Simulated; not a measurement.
Computed results, one entry a study.

```
! title: SrTeSe4 (built on the sites of a database entry of SrSO4): the cell at rest
! method: DFT PBEsol, scalar-relativistic, plane waves, PAW
! program: unnamed code
! settings of one run: cutoff 420 eV, 6×6×6 k-mesh, Methfessel-Paxton occupations, smearing width 0.2 eV
! cost: 4 runs, 23 s in all on 8 threads of Intel Xeon Platinum 8488C (Sapphire Rapids), shared host (the runs of this entry)
! notes: The structure was built from a prototype and need not be the compound’s stable phase. Spin-orbit coupling is left out, which can matter for the heavy elements here. The starting cell was built on a prototype and not taken from a measurement, so the phase need not exist.
! space group after relaxation (within 0.01 Å): F-43m
! lattice constant a: 10.037 Å
! lattice constant b: 10.037 Å
! lattice constant c: 10.037 Å
! volume per atom: 42.1 Å³
CELL_PARAMETERS angstrom
0.00000 5.01842 5.01842
5.01842 0.00000 5.01842
5.01842 5.01842 0.00000
ATOMIC_POSITIONS crystal
Sr 0.50000 0.50000 0.50000
Te 0.00000 0.00000 0.00000
Se 0.85743 0.85743 0.85743
Se 0.42772 0.85743 0.85743
Se 0.85743 0.42772 0.85743
Se 0.85743 0.85743 0.42772
```

[Logs are printed without paths, hosts, clocks, repeated set-up lines and the standing remarks that a program may print on its own settings, such as how far it seeks lower states.]

[Hosts, paths, dates, database ids (printed as entryN), source tags and the programs' standing remarks are cut or masked in the printed files.]
